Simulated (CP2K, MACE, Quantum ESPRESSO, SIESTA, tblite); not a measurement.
# Counterpoise by hand: twisted 1T-TiS2 bilayer, 21.79° (42 atoms), CP2K double zeta, PBE+D3(BJ)

The cell holds 42 atoms (14 Ti and 28 S). Recipe: 1T-TiS2 (a = 3.41 Å) under 1T-TiS2 (a = 3.41 Å), bilayer, commensurate cell of 7 unit cells a layer, twist 21.79 deg; facing planes 3.14 Å apart; 12 Å of vacuum; layers as built, displaced by a Gaussian of 0.01 Å.

Calculated with CP2K 2026.2: PBE+D3(BJ); DZVP-UZH, GTH-PBE potentials, 800 Ry; k-points Γ. All runs use one cell and frozen positions; the face is 70.49 Å².

```
                                              run  free energy (eV)
                                       whole cell        -29968.230
                                 lower part alone        -14983.179
                                 upper part alone        -14983.182
lower part, with the upper part's basis functions        -14983.244
upper part, with the lower part's basis functions        -14983.247
```

**Question.** Find the interaction energy per area with and without counterpoise, and the basis set superposition error of each part.

Worked:

Uncorrected: -29968.230 − (-14983.179) − (-14983.182) = -1.869 eV, or -26.5 meV/Å².

The added functions change the lower part by -14983.244 − (-14983.179) = -0.065 eV and the upper part by -14983.247 − (-14983.182) = -0.065 eV, both downwards, as a larger basis should.

Counterpoise: -29968.230 − (-14983.244) − (-14983.247) = -1.739 eV, or -24.7 meV/Å².

A plane-wave run of the same three cells (Quantum ESPRESSO, PBE+D3(BJ); plane waves, SSSP efficiency, 60/480 Ry; k-points Γ), whose basis doesn't follow the atoms, gives -1.708 eV, or -24.2 meV/Å². The uncorrected value lies 2.3 meV/Å² from it and the corrected one 0.4, on the same side.

Limits: the two programs also differ in potentials, and the geometry isn't a DFT minimum.

Measured cost of this study's runs, whether or not they are used above (PBE+D3(BJ), TiS2, k-mesh 1×1×1), on shared hosts:

| program | run | atoms | basis | hardware | runs | wall time |
| --- | --- | --- | --- | --- | --- | --- |
| Quantum ESPRESSO's pw.x | SCF | 42 | – | 2 MPI ranks of Arm Neoverse V1 | 1 | 11 min |
| Quantum ESPRESSO's pw.x | SCF | 21 | – | 2 MPI ranks of Arm Neoverse V1 | 2 | 6.9 to 7.9 min each |

[Logs are printed without paths, hosts, clocks, repeated set-up lines and the standing remarks that a program may print on its own settings, such as how far it seeks lower states.]

[Hosts, paths, dates, database ids (printed as entryN), source tags and the programs' standing remarks are cut or masked in the printed files.]

[This study's Quantum ESPRESSO runs used version 7.5.]
